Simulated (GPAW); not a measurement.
# N/Mo(110): converging a work function

Aim: the settings at which the work function of N/Mo(110) stops moving.

Main program and level: GPAW 26.7.0; GPAW, PAW setups; slab in vacuum.

## Step 1: Starting point

The cell holds 5 atoms: 4 Mo and 1 N. Cell: a = 2.728 Å, b = 2.728 Å, c = 26.289 Å, α = 90.0°, β = 90.0°, γ = 70.5°. Vacuum lies along c.

Coordinates:

```
Mo N
1.0
     2.22739   -1.57500    0.00000
     2.22739    1.57500    0.00000
     0.00000    0.00000   26.28898
Mo N
4 1
Direct
  0.00000 0.00000 0.34235
  0.50000 0.50000 0.42708
  0.00000 0.00000 0.51180
  0.50000 0.50000 0.59653
  0.00000 0.00000 0.65765
```

## Step 2: Relaxing the atoms

The atoms are relaxed first, since the surface dipole, and with it the work function, follows the positions of the outer layers. The lowest 2 atoms are held at bulk positions and keep their forces.

File run.py:

```python
import json
import numpy as np
from ase import Atoms
from ase.constraints import FixAtoms
from ase.optimize import BFGS
from gpaw import GPAW, PW

slab = Atoms(
    ['Mo', 'Mo', 'Mo', 'Mo', 'N'],
    positions=[
        [0.00000, 0.00000, 9.00000],
        [2.22739, -0.00000, 11.22739],
        [0.00000, 0.00000, 13.45477],
        [2.22739, -0.00000, 15.68216],
        [0.00000, 0.00000, 17.28898]],
    cell=[[2.22739, -1.575, 0.0], [2.22739, 1.575, 0.0], [0.0, 0.0, 26.28898]],
    pbc=[True, True, False])

slab.calc = GPAW(mode=PW(500), xc='PBE', kpts={'size': (12, 12, 1), 'gamma': True},
                 occupations={'name': 'fermi-dirac', 'width': 0.1}, nbands='140%',
                 convergence={'density': 0.0001}, maxiter=200,
                 poissonsolver={'dipolelayer': 'xy'},
                 symmetry={'tolerance': 1e-3, 'extra_ids': [1, 1, 0, 0, 0]}, txt='slab.txt')
result = {}
slab.set_constraint(FixAtoms([0, 1]))
path = []
opt = BFGS(slab, maxstep=0.2)
opt.attach(lambda: path.append((slab.get_potential_energy(), slab.positions.tolist(), slab.get_forces().tolist())))
result['relaxed'] = bool(opt.run(fmax=0.05, steps=30))
result['path'] = path
energy = slab.get_potential_energy()
fermi = slab.calc.get_fermi_level()
v = slab.calc.get_electrostatic_potential().mean((0, 1)) - fermi
n = slab.calc.get_pseudo_density().mean((0, 1))
L = slab.cell[2, 2]
z = np.arange(len(v)) * L / len(v)
low, high = slab.positions[:, 2].min(), slab.positions[:, 2].max()
below, above = np.interp([low - 6.8, high + 6.8], z, v)
slopes = [np.interp(x, z, np.gradient(v, z)) for x in (low - 6.8, high + 6.8)]
eps = np.array([[slab.calc.get_eigenvalues(k, s) for k in range(len(slab.calc.get_ibz_k_points()))]
                for s in range(slab.calc.get_number_of_spins())]) - fermi
top, bottom = eps[eps < 0].max(), eps[eps > 0].min()
dipole = slab.get_dipole_moment()[2]
print(f'energy {energy:.4f} eV, Fermi level {fermi:.4f} eV, dipole {dipole:.5f} e A')
print(f'potential 6.8 A off the faces, from the Fermi level: lower {below:.4f} eV, upper {above:.4f} eV')
print(f'slope of the potential there: lower {slopes[0]:.5f}, upper {slopes[1]:.5f} eV/A')
print(f'nearest levels on the mesh: {top:.4f} and {bottom:.4f} eV')
print('magnetic moment', round(slab.get_magnetic_moment(), 3))
result.update(energy=energy, fermi=fermi, dipole=dipole, below=below, above=above, slopes=slopes, edges=[top, bottom],
              z=z.tolist(), v=v.tolist(), n=n.tolist(), positions=slab.positions.tolist(),
              forces=slab.get_forces(apply_constraint=False).tolist(), moments=slab.get_magnetic_moments().tolist())
json.dump(result, open('result.json', 'w'))
```

Launch:

```console
OMP_NUM_THREADS=1 OPENBLAS_NUM_THREADS=1 python run.py
```

The log of the run:

```text
Step          Energy          fmax
BFGS:    0      -49.211933        4.287207
BFGS:    1      -49.679649        3.703411
BFGS:    2      -50.590738        0.742399
BFGS:    3      -50.604717        0.670290
BFGS:    4      -50.616975        0.508888
BFGS:    5      -50.638771        0.242554
BFGS:    6      -50.640205        0.206556
BFGS:    7      -50.649161        0.416304
BFGS:    8      -50.656592        0.460835
BFGS:    9      -50.663924        0.236759
BFGS:   10      -50.665425        0.041863
energy -50.5992 eV, Fermi level 1.5779 eV, dipole -0.06145 e A
potential 6.8 A off the faces, from the Fermi level: lower 4.5672 eV, upper 6.1385 eV
slope of the potential there: lower 0.00003, upper 0.00059 eV/A
nearest levels on the mesh: -0.0053 and 0.0005 eV
magnetic moment 0.0
```

The job ended after 80 min (1 thread of Arm Neoverse N1, shared host; peak memory 0.37 GiB).

Relaxation path:

```csv
step,energy less that of the first step (eV),largest force (eV/Å)
1,0.0000,4.2872
2,-0.4684,3.7034
3,-1.3710,0.7424
4,-1.3858,0.6703
5,-1.3979,0.5089
6,-1.4199,0.2426
7,-1.4214,0.2066
8,-1.4309,0.4163
9,-1.4388,0.4608
10,-1.4466,0.2368
11,-1.4482,0.0419
```

The atoms that moved most (Å):

```csv
atom,dx,dy,dz,length
N5,0.000,0.000,-0.437,0.437
Mo4,0.000,0.000,0.127,0.127
```

Final coordinates:

```
Mo N
1.0
     2.22739   -1.57500    0.00000
     2.22739    1.57500    0.00000
     0.00000    0.00000   26.28898
Mo N
4 1
Cartesian
  0.0000 0.0000 9.0000
  2.2274 0.0000 11.2274
  0.0000 0.0000 13.4575
  2.2274 0.0000 15.8090
  0.0000 0.0000 16.8520
```

Numbers from this step:

| Quantity | Value |
| --- | --- |
| dipole along the normal | -0.06145 e·Å |
| levels nearest the Fermi level on the mesh | -0.005293, 5.06e-4 eV from the Fermi level |
| upper work function | 6.139 eV |
| lower work function | 4.567 eV |

Electrostatic potential energy of an electron (without an applied field's), less the Fermi level, planar mean against z:

```csv
z (Å),"electrostatic potential energy of an electron (without an applied field's), less the Fermi level, planar mean (eV)"
0.0,5.35
0.5,4.57
1.0,4.57
1.5,4.57
2.0,4.57
2.5,4.57
3.0,4.57
3.5,4.57
4.0,4.57
4.5,4.57
5.0,4.56
5.5,4.55
6.0,4.52
6.5,4.40
7.0,4.01
7.5,2.76
8.0,-1.18
8.5,-13.6
9.0,-28.0
9.5,-13.6
10.0,-2.44
10.5,-6.66
11.0,-24.4
11.5,-22.8
12.0,-5.63
12.5,-2.77
13.0,-15.4
13.5,-28.2
14.0,-12.2
14.5,-1.69
15.0,-5.04
15.5,-22.0
16.0,-26.5
16.5,-14.1
17.0,-11.6
17.5,2.63
18.0,5.55
18.5,6.03
19.0,6.12
19.5,6.13
20.0,6.14
20.5,6.14
21.0,6.14
21.5,6.14
22.0,6.14
22.5,6.14
23.0,6.14
23.5,6.14
24.0,6.14
24.5,6.14
25.0,6.14
25.5,6.14
26.0,5.96
```

The pseudo valence density, planar mean oscillates, so the rows of the table below give means over windows of 2.25 Å about each position, cut where the curve ends. Its maxima inside the range that stand out by 2 % of the span (Å: e/Å³): 9.0: 2.00, 11.3: 1.97, 13.5: 1.95, 15.8: 2.00. Its minima: 10.1: 0.322, 12.4: 0.323, 14.6: 0.280.

Table of pseudo valence density, planar mean by z; means over each step:

z (Å), pseudo valence density, planar mean (e/Å³) and a bar:
```
     3.38       0.00 
     5.62       0.00 
     7.88       0.44 ###############
    10.12       0.91 ##############################
    12.38       0.90 ##############################
    14.62       0.80 ###########################
    16.88       0.80 ###########################
    19.12       0.01 
    21.38       0.00
```

The relaxation lowered the energy of the cell by 1.45 eV (energies extrapolated to zero smearing; the optimiser's log prints free energies). The largest force left on a free atom is 0.042 eV/Å.

## Step 3: Plane waves, PBE

The work function is the vacuum plateau of the electrostatic potential less the Fermi level; a dipole layer lets the two faces have plateaus of their own.

Changes to run.py since step 2:

```diff
@@ -3,4 +3,2 @@
 from ase import Atoms
-from ase.constraints import FixAtoms
-from ase.optimize import BFGS
 from gpaw import GPAW, PW
@@ -12,5 +10,5 @@
         [2.22739, -0.00000, 11.22739],
-        [0.00000, 0.00000, 13.45477],
-        [2.22739, -0.00000, 15.68216],
-        [0.00000, 0.00000, 17.28898]],
+        [0.00000, 0.00000, 13.45749],
+        [2.22739, -0.00000, 15.80899],
+        [0.00000, -0.00000, 16.85195]],
     cell=[[2.22739, -1.575, 0.0], [2.22739, 1.575, 0.0], [0.0, 0.0, 26.28898]],
@@ -20,12 +18,6 @@
                  occupations={'name': 'fermi-dirac', 'width': 0.1}, nbands='140%',
-                 convergence={'density': 0.0001}, maxiter=200,
+                 convergence={'density': 1e-05}, maxiter=200,
                  poissonsolver={'dipolelayer': 'xy'},
-                 symmetry={'tolerance': 1e-3, 'extra_ids': [1, 1, 0, 0, 0]}, txt='slab.txt')
+                 symmetry={'tolerance': 1e-3}, txt='slab.txt')
 result = {}
-slab.set_constraint(FixAtoms([0, 1]))
-path = []
-opt = BFGS(slab, maxstep=0.2)
-opt.attach(lambda: path.append((slab.get_potential_energy(), slab.positions.tolist(), slab.get_forces().tolist())))
-result['relaxed'] = bool(opt.run(fmax=0.05, steps=30))
-result['path'] = path
 energy = slab.get_potential_energy()
```

The log of the run:

```text
energy -50.5992 eV, Fermi level 1.5779 eV, dipole -0.06090 e A
potential 6.8 A off the faces, from the Fermi level: lower 4.5669 eV, upper 6.1393 eV
slope of the potential there: lower -0.00007, upper 0.00071 eV/A
nearest levels on the mesh: -0.0052 and 0.0005 eV
magnetic moment 0.0
```

Wall time 7.9 min (1 thread); peak memory 0.36 GiB.

Numbers from this step:

```
dipole along the normal                    : -0.06090 e·Å
levels nearest the Fermi level on the mesh : -0.005247, 5.38e-4 eV from the Fermi level
```

The electrostatic potential energy of an electron (without an applied field's), less the Fermi level, planar mean oscillates, so the rows of the table below give means over windows of 2.16 Å about each position, cut where the curve ends. Its maxima inside the range that stand out by 2 % of the span (Å: eV): 10.1: -2.05, 12.3: -2.10, 14.6: -1.26, 16.5: -14.0. Its minima: 9.0: -28.1, 11.3: -28.5, 13.4: -28.4, 15.8: -29.2, 16.8: -16.3.

The electrostatic potential energy of an electron (without an applied field's), less the Fermi level, planar mean by z; means over each step:

```csv
z (Å),"electrostatic potential energy of an electron (without an applied field's), less the Fermi level, planar mean (eV)"
1.08,4.64
3.24,4.57
5.40,4.54
7.56,-0.415
9.72,-13.2
11.88,-13.4
14.04,-12.9
16.20,-17.6
18.36,5.14
20.52,6.14
22.68,6.14
24.84,6.14
```

The pseudo valence density, planar mean oscillates, so the rows of the table below give means over windows of 2.25 Å about each position, cut where the curve ends. Its maxima inside the range that stand out by 2 % of the span (Å: e/Å³): 9.0: 2.00, 11.3: 1.97, 13.5: 1.95, 15.8: 2.00. Its minima: 10.1: 0.322, 12.4: 0.323, 14.6: 0.280.

The pseudo valence density, planar mean by z; means over each step:

```csv
z (Å),"pseudo valence density, planar mean (e/Å³)"
3.38,8.2e-6
5.62,0.00182
7.88,0.443
10.12,0.905
12.38,0.904
14.62,0.803
16.88,0.802
19.12,0.00542
21.38,3.0e-6
```

Force by atom:

```csv
atom,x (eV/Å),y (eV/Å),z (eV/Å),size
Mo1,0.000,0.000,0.689,0.689
Mo2,0.000,0.000,-0.671,0.671
Mo3,0.000,0.000,0.017,0.017
Mo4,0.000,0.000,-0.038,0.038
N5,0.000,0.000,0.034,0.034
```

The potential is flat to 7.1e-4 eV/Å where it is read, so the vacuum is wide enough.

## Step 4: Cutoff 200

The cutoff limits how sharply the smooth valence waves can vary, which tells mostly near the atoms.

Changes to run.py since step 3:

```diff
@@ -16,3 +16,3 @@
 
-slab.calc = GPAW(mode=PW(500), xc='PBE', kpts={'size': (12, 12, 1), 'gamma': True},
+slab.calc = GPAW(mode=PW(200), xc='PBE', kpts={'size': (12, 12, 1), 'gamma': True},
                  occupations={'name': 'fermi-dirac', 'width': 0.1}, nbands='140%',
```

The log of the run:

```text
energy -35.2050 eV, Fermi level 2.0261 eV, dipole -0.02425 e A
potential 6.8 A off the faces, from the Fermi level: lower 4.6155 eV, upper 5.1603 eV
slope of the potential there: lower -0.00722, upper -0.00253 eV/A
nearest levels on the mesh: -0.0001 and 0.0065 eV
magnetic moment 0.0
```

It took 2.3 min on 1 thread; peak memory 0.18 GiB.

The run finished. A setting was moved off its sound value on purpose, so it serves as a test and not as the result.

The fault put into the input: a cutoff under that of the base run: the energy of the cell lies 15 eV from the base value (ecut = 200).

Side by side:

```csv
quantity,this run,sound run,difference
dipole along the normal (e·Å),-0.024248,-0.060896,0.0366
upper work function (eV),5.1603,6.1393,-0.979
lower work function (eV),4.6155,4.5669,0.0485
```

The two runs differ clearly in the dipole along the normal: -0.0242 e·Å against -0.0609 e·Å.

## Step 5: Cutoff 300

The cutoff limits how sharply the smooth valence waves can vary, which tells mostly near the atoms.

Changes to run.py since step 4:

```diff
@@ -16,3 +16,3 @@
 
-slab.calc = GPAW(mode=PW(200), xc='PBE', kpts={'size': (12, 12, 1), 'gamma': True},
+slab.calc = GPAW(mode=PW(300), xc='PBE', kpts={'size': (12, 12, 1), 'gamma': True},
                  occupations={'name': 'fermi-dirac', 'width': 0.1}, nbands='140%',
```

The log of the run:

```text
energy -45.2714 eV, Fermi level 1.7410 eV, dipole -0.04526 e A
potential 6.8 A off the faces, from the Fermi level: lower 4.5688 eV, upper 5.7884 eV
slope of the potential there: lower 0.00195, upper 0.00495 eV/A
nearest levels on the mesh: -0.0061 and 0.0075 eV
magnetic moment 0.0
```

Elapsed: 3.5 min, on 1 thread; peak memory 0.23 GiB.

The run finished. A setting was moved off its sound value on purpose, so it serves as a test and not as the result.

The fault put into the input: a cutoff under that of the base run: the energy of the cell lies 5.3 eV from the base value (ecut = 300).

The two runs compared:

```csv
quantity,this run,sound run,difference
dipole along the normal (e·Å),-0.045264,-0.060896,0.0156
upper work function (eV),5.7884,6.1393,-0.351
lower work function (eV),4.5688,4.5669,0.00186
```

The two runs differ clearly in the dipole along the normal: -0.0453 e·Å against -0.0609 e·Å.

## Step 6: Cutoff 700: ecut = 700

The cutoff limits how sharply the smooth valence waves can vary, which tells mostly near the atoms.

Changes to run.py since step 5:

```diff
@@ -16,3 +16,3 @@
 
-slab.calc = GPAW(mode=PW(300), xc='PBE', kpts={'size': (12, 12, 1), 'gamma': True},
+slab.calc = GPAW(mode=PW(700), xc='PBE', kpts={'size': (12, 12, 1), 'gamma': True},
                  occupations={'name': 'fermi-dirac', 'width': 0.1}, nbands='140%',
```

The log of the run:

```text
energy -51.1537 eV, Fermi level 1.5605 eV, dipole -0.06257 e A
potential 6.8 A off the faces, from the Fermi level: lower 4.5671 eV, upper 6.1794 eV
slope of the potential there: lower -0.00000, upper 0.00021 eV/A
nearest levels on the mesh: -0.0019 and 0.0005 eV
magnetic moment 0.0
```

The job ended after 17 min (1 thread; peak memory 0.53 GiB).

This step gave:

- dipole along the normal: -0.06257 e·Å
- levels nearest the Fermi level on the mesh: -0.001927, 4.76e-4 eV from the Fermi level
- upper work function: 6.179 eV

The electrostatic potential energy of an electron (without an applied field's), less the Fermi level, planar mean oscillates, so the rows of the table below give means over windows of 2.19 Å about each position, cut where the curve ends. Its maxima inside the range that stand out by 2 % of the span (Å: eV): 10.1: -2.06, 12.3: -2.04, 14.6: -1.25, 16.6: -14.0. Its minima: 9.0: -28.1, 11.2: -28.5, 13.5: -28.4, 15.7: -28.9, 16.8: -16.2.

Electrostatic potential energy of an electron (without an applied field's), less the Fermi level, planar mean against z; means over each step:

```csv
z (Å),"electrostatic potential energy of an electron (without an applied field's), less the Fermi level, planar mean (eV)"
1.09,4.64
3.29,4.57
5.48,4.53
7.67,-1.76
9.86,-13.2
12.05,-13.3
14.24,-12.4
16.43,-16.0
18.62,5.76
20.81,6.18
23.00,6.18
25.19,6.13
```

The pseudo valence density, planar mean oscillates, so the rows of the table below give means over windows of 2.27 Å about each position, cut where the curve ends. Its maxima inside the range that stand out by 2 % of the span (Å: e/Å³): 8.9: 1.95, 11.2: 1.98, 13.5: 1.99, 15.7: 1.96. Its minima: 10.1: 0.323, 12.3: 0.320, 14.6: 0.281.

Table of pseudo valence density, planar mean by z; means over each step:

```csv
z (Å),"pseudo valence density, planar mean (e/Å³)"
3.41,8.8e-6
5.68,0.00207
7.95,0.506
10.22,0.912
12.49,0.910
14.76,0.818
17.03,0.678
19.30,0.00294
21.57,0
```

Force by atom:

```csv
atom,x (eV/Å),y (eV/Å),z (eV/Å),size
Mo1,0.000,0.000,0.689,0.689
Mo2,0.000,0.000,-0.670,0.670
Mo3,0.000,0.000,0.019,0.019
Mo4,0.000,0.000,0.055,0.055
N5,0.000,0.000,-0.088,0.088
```

The upper face's work function is 6.179 eV, against 6.139 eV in the first plane-wave PBE run at this geometry.

## Step 7: K mesh 4×4

The mesh in the plane samples the bands: a metal's Fermi level needs it dense, and band edges must lie on it.

Changes to run.py since step 6:

```diff
@@ -16,3 +16,3 @@
 
-slab.calc = GPAW(mode=PW(700), xc='PBE', kpts={'size': (12, 12, 1), 'gamma': True},
+slab.calc = GPAW(mode=PW(500), xc='PBE', kpts={'size': (4, 4, 1), 'gamma': True},
                  occupations={'name': 'fermi-dirac', 'width': 0.1}, nbands='140%',
```

The log of the run:

```text
energy -50.2522 eV, Fermi level 1.6338 eV, dipole -0.05989 e A
potential 6.8 A off the faces, from the Fermi level: lower 4.4811 eV, upper 6.0276 eV
slope of the potential there: lower -0.00006, upper 0.00071 eV/A
nearest levels on the mesh: -0.0473 and 0.0055 eV
magnetic moment 0.0
```

Elapsed: 89 s, on 1 thread; peak memory 0.22 GiB.

The run finished with changed settings (kpts = [4, 4]); it serves as a test.

The two runs compared:

```csv
quantity,this run,sound run,difference
dipole along the normal (e·Å),-0.059894,-0.060896,0.00100
upper work function (eV),6.0276,6.1393,-0.112
lower work function (eV),4.4811,4.5669,-0.0858
```

One result that differs is the lower work function, 4.48 eV against 4.57 eV.

## Step 8: K mesh 7×7

The mesh in the plane samples the bands: a metal's Fermi level needs it dense, and band edges must lie on it.

Changes to run.py since step 7:

```diff
@@ -16,3 +16,3 @@
 
-slab.calc = GPAW(mode=PW(500), xc='PBE', kpts={'size': (4, 4, 1), 'gamma': True},
+slab.calc = GPAW(mode=PW(500), xc='PBE', kpts={'size': (7, 7, 1), 'gamma': True},
                  occupations={'name': 'fermi-dirac', 'width': 0.1}, nbands='140%',
```

The log of the run:

```text
energy -50.5707 eV, Fermi level 1.5883 eV, dipole -0.05519 e A
potential 6.8 A off the faces, from the Fermi level: lower 4.6496 eV, upper 6.0747 eV
slope of the potential there: lower -0.00007, upper 0.00071 eV/A
nearest levels on the mesh: -0.0252 and 0.0153 eV
magnetic moment 0.0
```

The job ended after 3.2 min (1 thread; peak memory 0.25 GiB).

The run finished with changed settings (kpts = [7, 7]); it serves as a test.

The two runs compared:

```csv
quantity,this run,sound run,difference
dipole along the normal (e·Å),-0.055188,-0.060896,0.00571
upper work function (eV),6.0747,6.1393,-0.0645
lower work function (eV),4.6496,4.5669,0.0827
```

The two runs differ clearly in the dipole along the normal: -0.0552 e·Å against -0.0609 e·Å.

## Step 9: K mesh 18×18: kpts = [18, 18]

The mesh in the plane samples the bands: a metal's Fermi level needs it dense, and band edges must lie on it.

Changes to run.py since step 8:

```diff
@@ -16,3 +16,3 @@
 
-slab.calc = GPAW(mode=PW(500), xc='PBE', kpts={'size': (7, 7, 1), 'gamma': True},
+slab.calc = GPAW(mode=PW(500), xc='PBE', kpts={'size': (18, 18, 1), 'gamma': True},
                  occupations={'name': 'fermi-dirac', 'width': 0.1}, nbands='140%',
```

The log of the run:

```text
energy -50.5878 eV, Fermi level 1.5720 eV, dipole -0.06068 e A
potential 6.8 A off the faces, from the Fermi level: lower 4.5798 eV, upper 6.1465 eV
slope of the potential there: lower -0.00007, upper 0.00071 eV/A
nearest levels on the mesh: -0.0021 and 0.0046 eV
magnetic moment 0.0
```

The job ended after 17 min (1 thread; peak memory 0.57 GiB).

Numbers from this step:

| Item | Value |
| --- | --- |
| dipole along the normal | -0.06068 e·Å |
| levels nearest the Fermi level on the mesh | -0.002089, 0.004636 eV from the Fermi level |
| upper work function | 6.147 eV |
| lower work function | 4.580 eV |

The upper face's work function is 6.147 eV, against 6.139 eV in the first plane-wave PBE run at this geometry.

(Continued in part 2 of 2.)

[Logs are printed without paths, hosts, clocks, repeated set-up lines and the standing remarks that a program may print on its own settings, such as how far it seeks lower states.]

[Hosts, paths, dates, database ids (printed as entryN), source tags and the programs' standing remarks are cut or masked in the printed files.]
